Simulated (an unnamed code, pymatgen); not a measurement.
**Powder pattern of BaVSiH**

Space group P3m1 (no. 156), a = 4.3511 Å, c = 5.2019 Å.

| site | atom | x | y | z |
| --- | --- | --- | --- | --- |
| 1a | Ba | 0 | 0 | 0.9969 |
| 1c | V | 2/3 | 1/3 | 0.5230 |
| 1b | Si | 1/3 | 2/3 | 0.4816 |
| 1c | H | 2/3 | 1/3 | 0.8628 |

The structure is made up (other elements in a known structure type) and was relaxed with DFT (PBE) in that symmetry; it need not be stable.

Q: Which lines appear with neutrons of λ = 2.52 Å between 5° and 120°, and how strong are they (lines of intensity 0.1 or more; isotropic B of 0.24 Å² (Ba), 0.41 Å² (V), 0.35 Å² (Si) and 0.66 Å² (H))?

| 2θ (°) | d (Å) | I | hkl |
| --- | --- | --- | --- |
| 28.035 | 5.2019 | 7.1 | 001 |
| 39.069 | 3.7682 | 73.5 | 100 |
| 48.773 | 3.0517 | 100.0 | 101 |
| 57.951 | 2.6010 | 15.0 | 002 |
| 70.783 | 2.1756 | 9.7 | 110 |
| 72.120 | 2.1406 | 26.1 | 102 |
| 77.771 | 2.0071 | 7.3 | 111 |
| 83.942 | 1.8841 | 22.2 | 200 |
| 90.676 | 1.7715 | 42.1 | 021 |
| 93.213 | 1.7340 | 2.8 | 003 |
| 98.060 | 1.6688 | 47.7 | 112 |
| 106.240 | 1.5752 | 36.5 | 103 |
| 111.335 | 1.5258 | 18.2 | 022 |

The strongest lines are 101 at 48.77°, 100 at 39.07° and 112 at 98.06°. These are simulated lines (pymatgen; kinematic powder neutron diffraction, constant wavelength, bound coherent scattering lengths of natural elements, Lorentz factor 1/(sin² θ cos θ), nuclear scattering alone). In this Laue class inequivalent planes fall at the same angle; a line is named by one strong member, which may differ between radiations.

What the underlying runs cost (BaVSiH), all on 4 threads of Arm Neoverse V1, shared host:

| program | run | level | atoms | k-mesh | cutoff | wall time |
| --- | --- | --- | --- | --- | --- | --- |
| pymatgen | neutron powder pattern | – | – | – | – | 1.5 s |
| unnamed code | cell relaxation | PBE, spin-polarised | 4 | 7×7×6 | 420 eV | 34 s |

[A formula made up here can match a known compound.]
